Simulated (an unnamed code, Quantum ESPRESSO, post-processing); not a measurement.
# 1T-PbI2, 1 layer: response to a perpendicular field, part 2 of 2

Aim: how 1T-PbI2, 1 layer screens a field along its normal, and what the field does to its bands.

Quantum ESPRESSO 7.5; plane-wave DFT, vdW-DF-cx, GBRV ultrasoft pseudopotentials made under PBE; geometry and cross-check by the unnamed code with PAW datasets.

So far. Step 13 (Band structure: field -0.2 V/Å): Along this path the valence top lies between K and Γ and the conduction bottom at Γ. Step 14 (Density by pp.x): The density integrates to 28.000 electrons, as the 28 of the input ask.

### Step 16. Charge moved by a field of 0.2 V/Å

Numbers from this step:

```
largest charge moved across a plane : 0.001034 e/Å²
dipole step                         : -1.118 eV
```

Table of planar mean by z:

| z (Å) | planar mean (e/Å³) |
| --- | --- |
| 1.0 | 2.6e-8 |
| 1.5 | 7.5e-8 |
| 2.0 | 2.2e-7 |
| 2.5 | 6.2e-7 |
| 3.0 | 1.8e-6 |
| 3.5 | 5.0e-6 |
| 4.0 | 1.4e-5 |
| 4.5 | 3.8e-5 |
| 5.0 | 9.6e-5 |
| 5.5 | 2.3e-4 |
| 6.0 | 4.8e-4 |
| 6.5 | 6.2e-4 |
| 7.0 | 3.3e-4 |
| 7.5 | 1.9e-4 |
| 8.0 | 6.9e-5 |
| 8.5 | -5.7e-5 |
| 9.0 | -9.2e-5 |
| 9.5 | 3.2e-5 |
| 10.0 | 1.0e-4 |
| 10.5 | -1.4e-5 |
| 11.0 | -8.8e-5 |
| 11.5 | -2.6e-4 |
| 12.0 | -4.9e-4 |
| 12.5 | -6.1e-4 |
| 13.0 | -3.5e-4 |
| 13.5 | -1.5e-4 |
| 14.0 | -5.9e-5 |
| 14.5 | -2.1e-5 |
| 15.0 | -7.1e-6 |
| 15.5 | -2.4e-6 |
| 16.0 | -7.7e-7 |
| 16.5 | -2.5e-7 |
| 17.0 | -7.6e-8 |
| 17.5 | -2.2e-8 |

Table of running integral, electrons below z by z:

z (Å), running integral, electrons below z (e/Å²) and a bar:
```
      1.5    0.00000 
      2.0    0.00000 
      2.5    0.00000 
      3.0    0.00000 
      3.5    0.00000 
      4.0    0.00001 
      4.5    0.00002 #
      5.0    0.00006 ##
      5.5    0.00014 ####
      6.0    0.00033 ##########
      6.5    0.00063 ##################
      7.0    0.00086 #########################
      7.5    0.00098 ############################
      8.0    0.00102 ##############################
      8.5    0.00102 ##############################
      9.0    0.00098 ############################
      9.5    0.00097 ############################
     10.0    0.00101 #############################
     10.5    0.00103 ##############################
     11.0    0.00100 #############################
     11.5    0.00090 ##########################
     12.0    0.00071 #####################
     12.5    0.00041 ############
     13.0    0.00018 #####
     13.5    0.00007 ##
     14.0    0.00003 #
     14.5    0.00001 
     15.0    0.00000 
     15.5    0.00000 
     16.0    0.00000 
     16.5    0.00000
```

### Step 17. Polarisability from the dipole between 0 and 0.1 V/A

Read from the output:

| Item | Value |
| --- | --- |
| change of slope in the vacuum | 0.09999 eV/Å |
| polarisability a cell | 8.404 Å³ |
| sheet polarisability 4πα/A | 5.589 Å |

Table of change of the potential energy, second field less first by z:

| z (Å) | change of the potential energy, second field less first (eV) |
| --- | --- |
| 0 | -0.329 |
| 1 | -0.559 |
| 2 | -0.459 |
| 3 | -0.359 |
| 4 | -0.259 |
| 5 | -0.161 |
| 6 | -0.0739 |
| 7 | -0.0264 |
| 8 | -0.0126 |
| 9 | -0.00484 |
| 10 | 0.00697 |
| 11 | 0.0145 |
| 12 | 0.0327 |
| 13 | 0.0915 |
| 14 | 0.183 |
| 15 | 0.282 |
| 16 | 0.382 |
| 17 | 0.482 |
| 18 | 0.582 |

### Step 18. Dipole against field

The dipole along the normal, dipole moment by applied field:

| applied field (V/Å) | dipole along the normal, dipole moment (e·Å) |
| --- | --- |
| -0.200 | -0.117 |
| 0.000 | -2.1e-5 |
| 0.100 | 0.0583 |
| 0.200 | 0.117 |

### Step 19. Cross-check with the unnamed code: field 0.1 V/Å

A second code with its own PAW datasets, on the same atoms.

Level of this step: plane-wave DFT, PBE, unnamed-code PAW (unnamed code).

Contents of input.yaml:

```yaml
crystal:
  lattice:
    - [4.6712514879, 0.0, 0.0]
    - [-2.335625744, 4.045422456, 0.0]
    - [0.0, 0.0, 18.788854382]
  atoms:
    - { symbol: I, position: [0.6666666667, 0.3333333333, 0.4009332745] }
    - { symbol: Pb, position: [0.0, 0.0, 0.4999999156] }
    - { symbol: I, position: [0.3333333333, 0.6666666667, 0.5990668099] }
kpoints:
  mp_grid: { grid: [6, 6, 1] }
hamiltonian:
  xc: pbe
scf:
  occupations: { method: fermi_dirac, width: 0.054 }
  convergence: { dr2_threshold: 1.0e-09 }
efield:
  axis: 3
  dipole_correction: true
  ramp_position: 0.97
  ramp_width: 0.04
  amplitude: 0.1
output:
  write_potential: true
  write_density: true
  volumetric_format: npy
```

Run with:

```bash
$ dft run input.yaml --threads 4 --pin off --max-ram 8192MiB --backend cpu --events-out ev --progress --plain --runs-dir out
```

Wall time 2.8 s (4 threads of Arm Neoverse V1, shared host); peak memory 0.62 GiB.

Read from the output:

```
free energy             : -26934.2425 eV
Fermi energy            : -1.148 eV
gap by band count       : 2.539 eV
dipole along the normal : 0.05821 e·Å
```

At 0.1 V/Å the unnamed code's dipole is 0.0582 e Å against 0.0583 from pw.x, under another functional.

### Step 20. Cross-check with the unnamed code: field -0.1 V/Å

input.yaml, as its differences from the input of step 19:

```diff
@@ -21,3 +21,3 @@
   ramp_width: 0.04
-  amplitude: 0.1
+  amplitude: -0.1
 output:
```

Run time: 2.9 s. Hardware: 4 threads; peak memory 0.62 GiB; 10 s of CPU time.

Read from the output:

```
Fermi energy            : -1.174 eV
dipole along the normal : -0.05820 e·Å
```

### Step 21. Dipole against field, the unnamed code

Dipole along the normal, dipole moment against applied field:

| applied field (V/Å) | dipole along the normal, dipole moment (e·Å) |
| --- | --- |
| -0.1000 | -0.0582 |
| 0.0000 | 2.2e-5 |
| 0.1000 | 0.0582 |

### Step 22. Self-consistent run, with mixing_mode = local-TF, mixing_beta = 0.5, electron_maxstep = 100 and eopreg = 0.06

A sensitivity test on the input.

Level of this step: plane-wave DFT, vdW-DF-cx, GBRV ultrasoft pseudopotentials made under PBE (Quantum ESPRESSO 7.5). input_dft overrides the functional of the files.

Contents of f1.w0.in:

```
&control
  prefix = 'f1.w0'
  outdir = './out'
  pseudo_dir = './pseudo'
  calculation = 'scf'
  tprnfor = .true.
  tefield = .true.
  dipfield = .true.
/
&system
  ibrav = 0
  nat = 3
  ntyp = 2
  ecutwfc = 40
  ecutrho = 200
  input_dft = 'vdw-df-cx'
  occupations = 'smearing'
  smearing = 'fd'
  degauss = 0.004
  edir = 3
  emaxpos = 0.97
  eopreg = 0.06
  eamp = 0.00194469
/
&electrons
  conv_thr = 1e-09
  mixing_beta = 0.5
  electron_maxstep = 100
  mixing_mode = 'local-TF'
/
ATOMIC_SPECIES
  I   126.9045  i_pbe_v1.uspp.F.UPF
  Pb  207.2000  pb_pbe_v1.uspp.F.UPF
CELL_PARAMETERS angstrom
  4.67125148790437 0.00000000000000 -0.00000000000000
  -2.33562574395218 4.04542245599104 -0.00000000000000
  -0.00000000000000 -0.00000000000000 18.78885438200000
ATOMIC_POSITIONS crystal
  I   0.666666666667 0.333333333333 0.400933274493
  Pb  -0.000000000000 -0.000000000000 0.499999915639
  I   0.333333333333 0.666666666667 0.599066809869
K_POINTS automatic
  6 6 1 0 0 0
```

Run with:

```bash
$ OMP_NUM_THREADS=1 mpirun -n 4 pw.x -nk 2 -in f1.w0.in > f1.w0.out
```

Beside the run it was changed from:

| quantity | this run | unchanged run | difference |
| --- | --- | --- | --- |
| dipole along the normal (e·Å) | 0.05838 | 0.05834 | 4.2e-5 |
| free energy (eV) | -4007.492 | -4007.492 | 0 |
| SCF iterations | 14 | 8 |  |

The free energy moves by +0 meV an atom.

This run starts from superposed atoms, the unchanged one from a saved density, so their iteration counts don't compare.

The physical values in this table move by up to 0.071 %.

### Step 23. The arithmetic

α = Δp/E = (0.05834 − (-0.00002)) e Å / 0.1 V/Å = 0.5836 e Å²/V; times e/(4πε₀) = 14.40 V Å this is 8.403 Å³. With A = 18.897 Å², 4πα/A = 5.588 Å.

### Step 24. Results

| Item | Value |
| --- | --- |
| polarisability along the normal, a cell | 8.40 Å³ |
| sheet polarisability 4πα/A | 5.59 Å |
| dipole without a field | 0 e·Å |
| Kohn-Sham ionisation potential, upper face | 6.58 eV |
| gap along the path at 0 V/Å | 2.52 eV |
| gap along the path at 0.2 V/Å | 2.52 eV |
| gap along the path at -0.2 V/Å | 2.52 eV |

What this shows: The sheet answers a field with a polarisability of 8.40 Å³ a cell, or 4πα/A = 5.59 Å (vdW-DF-cx, GBRV ultrasoft (made under PBE)). In pw.x the dipole follows the field linearly over the range tried. A perfect conductor 5.59 Å thick would screen alike; the outer atoms lie 3.72 Å apart. At 0.1 V/Å the sheet takes 0.559 eV off the potential drop. At 0.2 V/Å the gap along the path is unchanged within 0.01 eV. Quantum ESPRESSO and the unnamed code give 8.404 and 8.381 Å³ for the polarisability (pw.x from 0 and 0.1 V/Å, the unnamed code from ±0.1 V/Å, under PBE), which agree. The ions stay at their zero-field places, so this is the electrons' response alone. Semilocal gaps are too small, and in strong fields empty levels can belong to the vacuum. Spin-orbit coupling is left out; depending on the atoms that carry the levels of interest, it can split and shift them by tenths of an eV to an eV or more.

[Logs are printed without paths, hosts, clocks, repeated set-up lines and the standing remarks that a program may print on its own settings, such as how far it seeks lower states.]

[Hosts, paths, dates, database ids (printed as entryN), source tags and the programs' standing remarks are cut or masked in the printed files.]

[Maps of the electrostatic potential energy from the unnamed code leave out the sawtooth potential of an applied field or a dipole correction, so their vacuum need not be flat; planar profiles and work functions include it.]
